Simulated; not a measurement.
**KBiO3 (model cell, started as cubic perovskite with Bi in the octahedra): following an unstable mode**

Aim: this structure of KBiO3 (model cell, started as cubic perovskite with Bi in the octahedra) is to be tested for unstable modes, and one is followed downhill.

Calculated with an electronic-structure code; DFT PBEsol, scalar-relativistic, plane waves, PAW; PAW set soft_1.

The structure was built from a prototype and need not be the compound's stable phase.

**1. Set-up**

Symmetry: Pm-3m, No. 221, cubic system. The conventional cell has a = 4.203 Å, b = 4.203 Å, c = 4.203 Å, α = 90.00°, β = 90.00°, γ = 90.00°. K has 12 O at 2.97 Å nearest. Nearest to Bi lie 6 O at 2.10 Å. O has 2 Bi at 2.10 Å and 4 K at 2.97 Å nearest. Farther neighbours and most contacts between anions are not listed.

**2. The dispersion**

The cell comes from relaxations at this level that are not shown. Stability and thermal properties need the whole zone. Linear response on a 4×4×4 q mesh gives force constants as far as a supercell of that size would.

Input file input.yaml:

```yaml
crystal:
  lattice:
    - [4.2031162942, 0.0, 0.0]
    - [0.0, 4.2031162942, 0.0]
    - [0.0, 0.0, 4.2031162942]
  atoms:
    - { symbol: K, position: [0.0, 0.0, 0.0] }
    - { symbol: Bi, position: [0.5, 0.5, 0.5] }
    - { symbol: O, position: [0.5, 0.5, 0.0] }
    - { symbol: O, position: [0.5, 0.0, 0.5] }
    - { symbol: O, position: [0.0, 0.5, 0.5] }
kpoints:
  mp_grid: { grid: [8, 8, 8] }
hamiltonian:
  xc: pbesol
  pseudopotentials: { kind: paw, paw: { folder: soft_1 }, xc_functional: pbe }
scf:
  occupations: { method: methfessel_paxton, width: 0.2 }
output:
  eigenvalues: true
phonons:
  method: dfpt
  qmesh: [4, 4, 4]
  temperatures: { t_max: 1000, t_step: 50 }
  qpath:
    path:
      - [[0.0, 0.0, 0.0], [0.0, 0.5, 0.0], [0.5, 0.5, 0.0], [0.0, 0.0, 0.0], [0.5, 0.5, 0.5], [0.0, 0.5, 0.0]]
      - [[0.5, 0.5, 0.5], [0.5, 0.5, 0.0]]
    npoints: 10
```

Launch:

```bash
> dft run input.yaml --threads 4 --pin off --max-ram 16384MiB --backend cpu --events-out ev --progress --plain --runs-dir out
```

Numbers of over 12 decimals in the logs are rounded to 6 here.

Output:

```text
Engine: dft, aarch64-unknown-linux-gnu
Pseudopotentials: kind: paw
Pseudopotential: K, paw, valence charge 9, recommended cutoff 420 eV (normal), soft_1/K.paw
Pseudopotential: Bi, paw, valence charge 15, recommended cutoff 420 eV (normal), soft_1/Bi.paw
Pseudopotential: O, paw, valence charge 6, recommended cutoff 420 eV (normal), soft_1/O.paw
Functional definition: PBEsol
  exchange = pbesol_x
  correlation = pbesol_c
Crystal: 5 atoms, lattice volume = 74.253 Å³
Basis set: ecut = 420 eV, 1419 PW (Γ), exchange–correlation on 60×60×60 points (8 copies of the dense FFT grid, shifted against one another)
Bands: 26, of which v1, the nominal top of the filled ones, is band 21 counted from 1 (20 counted from 0)
Symmetry: 48 space group operations
k-points: 35 of 512
Non-local potential: K, projectors of the file, l = 0: 3, l = 1: 2, l = 2: 2
Non-local potential: Bi, projectors of the file, l = 0: 2, l = 1: 2, l = 2: 2, l = 3: 1
Non-local potential: O, projectors of the file, l = 0: 2, l = 1: 2, l = 2: 1
PAW form: soft (Blöchl's): semilocal exchange-correlation on the pseudo side does not see the compensation charge
PAW frozen core: K, regenerated for the run's functional, and the local potential with it (the file was generated under x = pbe(κ = 0.804, μ = 0.219515), c = pbe(β = 0.066725))
PAW frozen core: Bi, regenerated for the run's functional, and the local potential with it (the file was generated under x = pbe(κ = 0.804, μ = 0.219515), c = pbe(β = 0.066725))
PAW frozen core: O, regenerated for the run's functional, and the local potential with it (the file was generated under x = pbe(κ = 0.804, μ = 0.219515), c = pbe(β = 0.066725))
PAW one-centre angular grid: K, 110 points (default); XC on 64 Gauss nodes
PAW one-centre angular grid: Bi, 590 points (default); XC on 64 Gauss nodes
PAW one-centre angular grid: O, 110 points (default); XC on 64 Gauss nodes
Initial density: superposition of atomic densities (chi_scale 0.1, normalization cell, long waves kept (reshape's long-wave potential 0.00 eV rms))
Initial wavefunctions: pseudopotential atomic-orbital guess
Functional: x = pbesol(κ = 0.804, μ = 0.123457), c = pbesol(β = 0.046)
SCF iter   1: F=—  HF=-15442.248952 eV  |F-HF|=—  |Δ(HF+E_count)|=         —  Δρ=6.09e-2  dr2=2.82e0  ethr=3.10e-3  ⟨swp⟩=5.5  Hψ=4237  notcnv=0
preconditioner: auto → Kerker (q_TF=auto, 2.481 Å⁻¹)  [metal: Δε(μ)=0.042 eV  Ē_g=17.390 eV  σ=0.200 eV  W_gap=0.17  n_scr=18 (ndim 8)  ℏωp=27.3 eV  f_vac=0.000  D(μ)=1.74/eV (n_scr^D=6)]
SCF iter   2: F=—  HF=-15441.640505 eV  |F-HF|=—  |Δ(HF+E_count)|=   6.08e-1  S|Δr|=    0.00e0  Δρ=3.46e-2  dr2=1.32e0  ethr=3.10e-3  ⟨swp⟩=2.1  Hψ=1458  notcnv=0  defer=28
SCF iter   3: F=—  HF=-15441.118084 eV  |F-HF|=—  |Δ(HF+E_count)|=   5.22e-1  S|Δr|=    0.00e0  Δρ=9.30e-3  dr2=1.81e-1  ethr=3.10e-3  ⟨swp⟩=3.2  Hψ=2010  notcnv=0  defer=28
SCF iter   4: F=—  HF=-15441.041006 eV  |F-HF|=—  |Δ(HF+E_count)|=   7.71e-2  S|Δr|=    0.00e0  Δρ=4.07e-3  dr2=2.54e-2  ethr=4.31e-4  ⟨swp⟩=2.5  Hψ=1387  notcnv=0  defer=26
SCF iter   5: F=—  HF=-15441.032849 eV  |F-HF|=—  |Δ(HF+E_count)|=   8.16e-3  S|Δr|=    0.00e0  Δρ=1.32e-3  dr2=2.00e-3  ethr=6.06e-5  ⟨swp⟩=2.1  Hψ=1261  notcnv=0  defer=26
SCF iter   6: F=—  HF=-15441.033432 eV  |F-HF|=—  |Δ(HF+E_count)|=   5.84e-4  S|Δr|=    0.00e0  Δρ=2.43e-4  dr2=4.31e-5  ethr=4.76e-6  ⟨swp⟩=2.0  Hψ=1297  notcnv=0  defer=26
SCF iter   7: F=—  HF=-15441.033510 eV  |F-HF|=—  |Δ(HF+E_count)|=   7.71e-5  S|Δr|=    0.00e0  Δρ=6.30e-5  dr2=3.19e-6  ethr=1.03e-7  ⟨swp⟩=2.9  Hψ=1664  notcnv=0  defer=26
SCF iter   8: F=—  HF=-15441.033520 eV  |F-HF|=—  |Δ(HF+E_count)|=   1.01e-5  S|Δr|=    0.00e0  Δρ=2.15e-5  dr2=4.24e-7  ethr=7.60e-9  ⟨swp⟩=2.4  Hψ=1560  notcnv=0  defer=24
SCF iter   9: F=—  HF=-15441.033521 eV  |F-HF|=—  |Δ(HF+E_count)|=   9.30e-7  S|Δr|=    0.00e0  Δρ=5.43e-6  dr2=2.79e-8  ethr=1.01e-9  ⟨swp⟩=2.3  Hψ=1510  notcnv=0  defer=24
SCF iter  10: F=—  HF=-15441.033521 eV  |F-HF|=—  |Δ(HF+E_count)|=   1.64e-8  S|Δr|=    0.00e0  Δρ=1.07e-6  dr2=6.56e-10  ethr=6.64e-11  ⟨swp⟩=2.3  Hψ=1613  notcnv=0  defer=24
SCF iter  11: F=—  HF=-15441.033521 eV  |F-HF|=—  |Δ(HF+E_count)|=  6.04e-10  S|Δr|=    0.00e0  Δρ=2.08e-7  dr2=2.03e-11  ethr=1.56e-12  ⟨swp⟩=2.0  Hψ=1601  notcnv=0  defer=24
SCF iter  12: F=-15441.033521 eV  HF=-15441.033521 eV  |F-HF|=5.46e-12  |Δ(HF+E_count)|=  6.00e-11  S|Δr|=    0.00e0  Δρ=5.29e-8  dr2=1.44e-12  ethr=1.00e-12  ⟨swp⟩=11.1  Hψ=4733  notcnv=0
SCF 1 converged in 12 iterations: F = -15441.033521 eV  dr2 = 1.44e-12
  greatest PAW one-centre occupation: 0.993 electrons in one spin orbital (limit 2), on the Bi atom at site 1 (counted from 0), in its partial waves of l = 2
Initial density: read from a saved state, or passed on in memory by an earlier SCF of this step, an earlier step, the calling program or the single point that the run made first
iter 1 solved again at ethr=2.23e-8 eV; its pass at ethr=3.10e-3 eV (dr2=9.35e-6 eV) is discarded
SCF iter   1: F=—  HF=-15441.033523 eV  |F-HF|=—  |Δ(HF+E_count)|=         —  Δρ=4.14e-7  dr2=7.69e-11  ethr=2.23e-8  ⟨swp⟩=3.8  Hψ=7232  notcnv=0
eigensolver tolerance schedule: the retry pair's looser diagonalisation over-reported the residual by 121474.55 of it (diagonalisation noise at 6.82 of the residual, at the tolerance the schedule requests for it); recorded, not acted on — ethr = c·dr2/N_el stays at c = 1.0e-1
preconditioner: auto → LDOS  [metal: Δε(μ)=0.052 eV  Ē_g=18.650 eV  σ=0.200 eV  W_gap=0.22  n_scr=18 (ndim 8)  ℏωp=27.9 eV  f_vac=0.023  D(μ)=2.36/eV (n_scr^D=18)  β→1.0]
SCF iter   2: F=—  HF=-15441.033521 eV  |F-HF|=—  |Δ(HF+E_count)|=   1.99e-6  S|Δr|=    0.00e0  Δρ=5.74e-7  dr2=1.48e-10  ethr=1.00e-12  ⟨swp⟩=3.4  Hψ=1974  notcnv=0
SCF iter   3: F=—  HF=-15441.033521 eV  |F-HF|=—  |Δ(HF+E_count)|=  3.64e-11  S|Δr|=    0.00e0  Δρ=2.59e-7  dr2=3.01e-11  ethr=1.00e-12  ⟨swp⟩=1.0  Hψ=910  notcnv=0
SCF iter   4: F=—  HF=-15441.033521 eV  |F-HF|=—  |Δ(HF+E_count)|=  1.82e-12  S|Δr|=    0.00e0  Δρ=1.82e-7  dr2=1.53e-11  ethr=1.00e-12  ⟨swp⟩=1.0  Hψ=910  notcnv=0
SCF iter   5: F=-15441.033521 eV  HF=-15441.033521 eV  |F-HF|=1.82e-12  |Δ(HF+E_count)|=    0.00e0  S|Δr|=    0.00e0  Δρ=6.85e-8  dr2=2.14e-12  ethr=1.00e-12  ⟨swp⟩=2.8  Hψ=1901  notcnv=0
SCF 2 converged in 5 iterations: F = -15441.033521 eV  dr2 = 2.14e-12
phonons: the bands overlap, so this run is a metal and interpolates without the dipole-dipole term. If the crystal is really an insulator or semiconductor, its LO-TO splitting is missing
NSCF: frozen V_eff on 35 k-points
NSCF: frozen V_eff on 125 k-points
DFPT response loops at q = (0, 0, 0) (fractional): preconditioner auto → Kerker (q_TF=auto, 2.481 Å⁻¹) (partly filled bands, converged f_vac=0.023); β = 1.00, the filter's whole step (`scf.mixing.beta` (0.50) is not read by the response loops under this deck's `scf.mixing.preconditioner`; to damp them name `kerker` or `kerker_dos`, under which they read `scf.mixing.beta`, and type it under 1.00, their step now; both keys bind the ground state too); Broyden in place of MSR1
NSCF: frozen V_eff on 400 k-points
DFPT response loops at q = (0, 0, 0.25) (fractional): mixed as the last ones told, above
NSCF: frozen V_eff on 250 k-points
DFPT response loops at q = (0, 0, -0.5) (fractional): mixed as the last ones told, above
NSCF: frozen V_eff on 640 k-points
DFPT response loops at q = (0, 0.25, 0.25) (fractional): mixed as the last ones told, above
NSCF: frozen V_eff on 400 k-points
DFPT response loops at q = (0, 0.25, -0.5) (fractional): mixed as the last ones told, above
NSCF: frozen V_eff on 250 k-points
DFPT response loops at q = (0, -0.5, -0.5) (fractional): mixed as the last ones told, above
NSCF: frozen V_eff on 1024 k-points
DFPT response loops at q = (0.25, 0.25, 0.25) (fractional): mixed as the last ones told, above
NSCF: frozen V_eff on 640 k-points
DFPT response loops at q = (0.25, 0.25, -0.5) (fractional): mixed as the last ones told, above
NSCF: frozen V_eff on 400 k-points
DFPT response loops at q = (0.25, -0.5, -0.5) (fractional): mixed as the last ones told, above
NSCF: frozen V_eff on 250 k-points
DFPT response loops at q = (-0.5, -0.5, -0.5) (fractional): mixed as the last ones told, above
SCF converged after 12 iterations
Stability not checked: this state was not tested for a lower state beside it, because cold or Methfessel-Paxton smearing, or corrected tetrahedra, fill the levels in a way that the test cannot read (fill_not_monotonic; see scf.lower_state_search)
Free energy (F): -15441.033521 eV
Harris-Foulkes:  -15441.033521 eV  (|F-HF|=5.46e-12)
Internal energy: -15441.030039 eV  (E = F + TS)
E sigma→0 (E₀):  -15441.032650 eV
Entropy (-TS):   -0.003482 eV (-0.696 meV/atom)
Fermi energy:    7.032246 eV
--- Per-component energies (eV) ---
  E_band       = -187.678976
  E_kinetic    = 1011.294973
  E_local      = -2816.506326  (includes V_loc(G=0)·N_el)
  E_nonlocal   = 586.818886
  E_hartree    = 1026.696765
  E_xc         = -492.650057
  E_vxc        = -563.293937  (∫ρ·V_xc dr)
  E_paw        = -11746.391600  (= ΣΔE_a)
  E_vpaw       = -459.388698  (= ΣTr[D̂ρ^β])
  E_aug_tail   = 0.002566  (compensation charges beyond the density's cutoff)
  E_ewald      = -3010.598790
  E_core_change = 0.303543  (= ΣΔE_core)
  E_smearing   = -0.003482  (= −TS)
  E_closure    = 0.000000  (closes the sum)
  Σ components = -15441.033521   (vs F -15441.033521, Δ=0.00e0)
--- Band table (eV; the first three rows and the last of 35) ---
  k-point 0: bands = [... 17 lower, 6.1580, 6.1580, 6.1835, 6.1835, 6.1835, 13.6273, 14.9932, 14.9932, ... 1 higher]
  k-point 1: bands = [... 17 lower, 6.1454, 6.1454, 6.1608, 6.1608, 6.2609, 13.8644, 15.1464, 15.1628, ... 1 higher]
  k-point 2: bands = [... 17 lower, 6.1047, 6.1047, 6.1170, 6.1170, 6.9670, 14.4301, 15.5685, 15.5876, ... 1 higher]
  k-point 34: bands = [... 17 lower, 6.0490, 7.0896, 7.0896, 7.0896, 12.3380, 12.3380, 12.3380, 12.6103, ... 1 higher]
--- Phonons (Γ-DFPT): 4 representative perturbations + reference (Σ response iterations 13) ---
  ASR residual: 2.781e-5 → 0.000e0 eV/Å²; symmetrization residual: 5.164e-6 eV/Å²
  ASR residual per site (eV/Å²): 1.26e-5 5.23e-6 2.78e-5 2.78e-5 2.78e-5
  Γ frequencies (cm⁻¹): 0.00 0.00 0.00 101.95 101.95 101.95 120.11 120.11 120.11 131.11 131.11 131.11 548.70 548.70 548.70
--- Phonons (arbitrary-q DFPT): 10 irreducible q on the 4×4×4 mesh ---
  q = [0.0000, 0.0000, 0.0000] (star 1, of the zone-centre solve; hermiticity 6.21e-7, symmetrization 2.20e-13): -0.00 0.00 0.00 101.95 101.95 101.95 120.11 120.11 120.11 131.11 131.11 131.11 548.70 548.70 548.70
  q = [0.0000, 0.0000, 0.2500] (star 6, 9 solved perturbations in 1560 linear systems a pass and spin channel, the states on 200 of 512 k-point pairs; hermiticity 8.36e-7, symmetrization 1.74e-13): 50.41 50.41 89.08 104.74 109.33 109.33 121.96 121.96 126.99 126.99 137.46 154.98 543.16 554.71 554.71
  q = [0.0000, 0.0000, -0.5000] (star 3, 9 solved perturbations in 975 linear systems a pass and spin channel, the states on 125 of 512 k-point pairs; hermiticity 2.15e-7, symmetrization 1.01e-12): 72.14 72.14 80.79 116.92 116.92 121.31 121.31 121.73 121.73 132.13 151.19 194.12 495.32 560.55 560.55
  q = [0.0000, 0.2500, 0.2500] (star 12, 9 solved perturbations in 2460 linear systems a pass and spin channel, the states on 320 of 512 k-point pairs; hermiticity 5.63e-7, symmetrization 1.70e-13): -80.94 69.91 98.56 101.19 111.85 115.62 121.29 124.45 126.97 141.15 158.98 203.49 502.02 560.85 577.31
  q = [0.0000, 0.2500, -0.5000] (star 12, 15 solved perturbations on 200 of 512 k-point pairs; hermiticity 7.77e-7, symmetrization 1.65e-14): -116.79 84.80 104.30 104.68 112.75 117.05 124.78 124.86 126.08 159.86 187.11 235.19 476.69 567.10 591.31
  q = [0.0000, -0.5000, -0.5000] (star 3, 9 solved perturbations in 975 linear systems a pass and spin channel, the states on 125 of 512 k-point pairs; hermiticity 4.56e-7, symmetrization 1.44e-13): -136.82 92.84 92.84 93.41 116.71 125.42 125.42 129.80 129.80 197.00 197.00 261.73 436.36 573.69 622.34
  q = [0.2500, 0.2500, 0.2500] (star 8, 4 solved perturbations in 1376 linear systems a pass and spin channel, the states on 512 of 512 k-point pairs; hermiticity 4.15e-7, symmetrization 6.33e-13): -92.93 -65.00 -65.00 109.47 109.47 112.67 143.49 151.14 151.14 183.13 183.13 213.40 505.87 505.87 606.95
  q = [0.2500, 0.2500, -0.5000] (star 12, 9 solved perturbations in 2460 linear systems a pass and spin channel, the states on 320 of 512 k-point pairs; hermiticity 6.15e-7, symmetrization 1.23e-13): -119.96 -109.42 -71.74 110.53 114.60 123.61 144.63 155.73 184.33 189.94 207.51 237.25 473.29 510.83 630.10
  q = [0.2500, -0.5000, -0.5000] (star 6, 9 solved perturbations in 1560 linear systems a pass and spin channel, the states on 200 of 512 k-point pairs; hermiticity 4.73e-7, symmetrization 5.32e-14): -137.82 -114.19 -114.19 120.54 120.54 122.76 148.16 187.03 187.03 215.47 215.47 250.58 435.85 502.10 643.74
  q = [-0.5000, -0.5000, -0.5000] (star 1, 4 solved perturbations in 350 linear systems a pass and spin channel, the states on 125 of 512 k-point pairs; hermiticity 1.40e-7, symmetrization 1.88e-12): -138.59 -138.59 -138.59 128.34 128.34 128.34 187.72 187.72 187.72 239.38 239.38 239.38 434.22 434.22 650.72
  sum rule: each row above includes the acoustic sum rule's correction from the zone centre's row sums; it moved no ω² by more than (0.69 cm⁻¹)²
  mesh force constants: q→R imaginary residual 6.61e-19; ASR residual 2.781e-5 → 0.000e0 eV/Å²; symmetrization residual 1.066e-14 eV/Å²
  interpolated dispersion: 62 rows × 15 modes
  density of states and harmonic sums: on the 16×16×16 q-mesh, interpolated from the force constants of a 4×4×4 supercell (no non-analytic term)
  largest difference from the sums on the solved wave vectors: F 4.55e-2 eV, S 5.41e-5 and C_V 1.65e-5 eV/K
  zero-point energy: 0.188792 eV/cell   skipped modes (ω ≤ 0): 260, of them read as no rigid motion or as one in doubt: 257 (1.634e0 modes/cell left out, lowest -138.59 cm⁻¹)   left out of the sums: 1.09e-1 of the cell's modes: C_V's classical limit lies that fraction below 3 k_B per atom; for a crystal, a wire or a layer, F and S can be off by more, and a phonons.interpolated_qmesh denser along its periods is the remedy for the sampling
```

The job ended after 10 min (4 threads of Arm Neoverse V2, shared host; peak memory 2.5 GiB; 40 min of CPU time).

In the SCF lines HF is the Harris–Foulkes energy and dr2 the Hartree energy of the density residual, in eV; the loop may stop once dr2 is under the threshold and the program's other checks hold. Hψ counts applications of the Hamiltonian.

Numbers from this step:

```
volume per atom                                         : 14.85 Å³
gap on the k-mesh                                       : 0 eV
sum-rule residual before enforcement                    : 2.78e-5 eV/Å²
lowest frequency on the path                            : -138.6 cm⁻¹
point group                                             : m-3m
highest frequency on the path or at a solved wavevector : 650.7 cm⁻¹
highest optical mode at the zone centre (no LO-TO term) : 548.7 cm⁻¹
lowest optical zone-centre mode                         : 102.0 cm⁻¹
lowest mode on the q mesh (acoustic modes at Γ apart)   : -138.6 cm⁻¹
```

Frequencies (cm⁻¹) solved at each irreducible wavevector; negative means imaginary. Frequencies by wavevector, by row:

```csv
q in reciprocal lattice units,star,mode 1,mode 2,mode 3,mode 4,mode 13,mode 14,mode 15
0 0 0,1,0,0,0,102,548.7,548.7,548.7
0 0 0.25,6,50.4,50.4,89.1,104.7,543.2,554.7,554.7
0 0 -0.5,3,72.1,72.1,80.8,116.9,495.3,560.5,560.5
0 0.25 0.25,12,-80.9,69.9,98.6,101.2,502,560.9,577.3
0 0.25 -0.5,12,-116.8,84.8,104.3,104.7,476.7,567.1,591.3
0 -0.5 -0.5,3,-136.8,92.8,92.8,93.4,436.4,573.7,622.3
0.25 0.25 0.25,8,-92.9,-65,-65,109.5,505.9,505.9,607
0.25 0.25 -0.5,12,-120,-109.4,-71.7,110.5,473.3,510.8,630.1
0.25 -0.5 -0.5,6,-137.8,-114.2,-114.2,120.5,435.9,502.1,643.7
-0.5 -0.5 -0.5,1,-138.6,-138.6,-138.6,128.3,434.2,434.2,650.7
```

Interpolated from a 4×4×4 q mesh. Phonon branches along the path, in cm⁻¹:

```csv
point,branch 1,branch 2,branch 3,branch 4,branch 12,branch 13,branch 14,branch 15
Γ,0,0,0,102,131,549,549,549
halfway,50,50,89,105,155,543,555,555
X,72,72,81,117,194,495,560,560
halfway,-117,85,104,105,235,477,567,591
M,-137,93,93,93,262,436,574,622
halfway,-81,70,99,101,204,502,561,577
Γ,0,0,0,102,131,549,549,549
halfway,-93,-65,-65,110,213,506,506,607
R,-139,-139,-139,128,239,434,434,651
halfway,-120,-109,-72,110,237,473,511,630
X,72,72,81,117,194,495,560,560
jump to R,-139,-139,-139,128,239,434,434,651
halfway,-138,-114,-114,120,251,436,502,644
M,-137,93,93,93,262,436,574,622
```

Symmetry leaves 10 wavevectors to solve. The lowest mode among them, the acoustic zeros apart, lies at q = (-0.5, -0.5, -0.5) and is imaginary, 138.6i cm⁻¹, so the energy falls along it.

(Part 1 of 2 ends here.)

[Logs are printed without paths, hosts, clocks, repeated set-up lines and the standing remarks that a program may print on its own settings, such as how far it seeks lower states.]

[Hosts, paths, dates, database ids (printed as entryN), source tags and the programs' standing remarks are cut or masked in the printed files.]
